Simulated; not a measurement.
**What do other settings change for C(110) slab, H on the bottom face, stepped (249 atoms)?**

The cell holds 249 atoms: 225 C and 24 H. Its edges and angles: a = 10.089 Å, b = 10.701 Å, c = 22.240 Å, α = 90.0°, β = 90.0°, γ = 90.0°. It derives from C (diamond-structure). Diamond-structure C (a = 3.567 Å), (110) slab of 10 atomic planes, 4 x 3 surface cells, H on the broken bonds of the bottom face, 10 Å of vacuum; the top repeat layer removed from part of the cell (two steps); displaced by a Gaussian of 0.02 Å. Regions: slab, 225 atoms (225 C); hydrogen, 24 atoms (24 H). Vacuum lies along c.

Geometry: as built.

Reference run: Kohn-Sham DFT, PBE+D3(BJ), PAW (set soft_2), plane waves, cutoff 420 eV, Γ point, fermi-dirac smearing of 0.025 eV.

```
r.m.s. force component                           : 1.231 eV/Å
gap (highest filled to lowest empty level) : 0.3559 eV
SCF cycles                                       : 19
time                                             : 2.1 min on 4 threads of Arm Neoverse V2, shared host
```

Variants, in no order:
A. spin polarised
B. dispersion D4
C. support functions low
D. isolated slab (cell lengthened by the program)
E. cutoff 300 eV

**Question.** Rank the variants by how far their forces lie from the reference's, least first.

C, B, D, E, A.

| variant | Δ force, r.m.s. (meV/Å) | share of r.m.s. force (%) |
| --- | --- | --- |
| C. support functions low | 2.40 | 0.195 |
| B. dispersion D4 | 8.75 | 0.711 |
| D. isolated slab (cell lengthened by the program) | 14.8 | 1.20 |
| E. cutoff 300 eV | 51.9 | 4.21 |
| A. spin polarised | 136 | 11.0 |

The slab bears a dipole and has periodic images along its normal, so a spurious field crosses the vacuum. The main run has no spin polarisation, so any moments at edges, vacancies or dangling bonds can't form in it.

[Logs are printed without paths, hosts, clocks, repeated set-up lines and the standing remarks that a program may print on its own settings, such as how far it seeks lower states.]

[Hosts, paths, dates, database ids (printed as entryN), source tags and the programs' standing remarks are cut or masked in the printed files.]
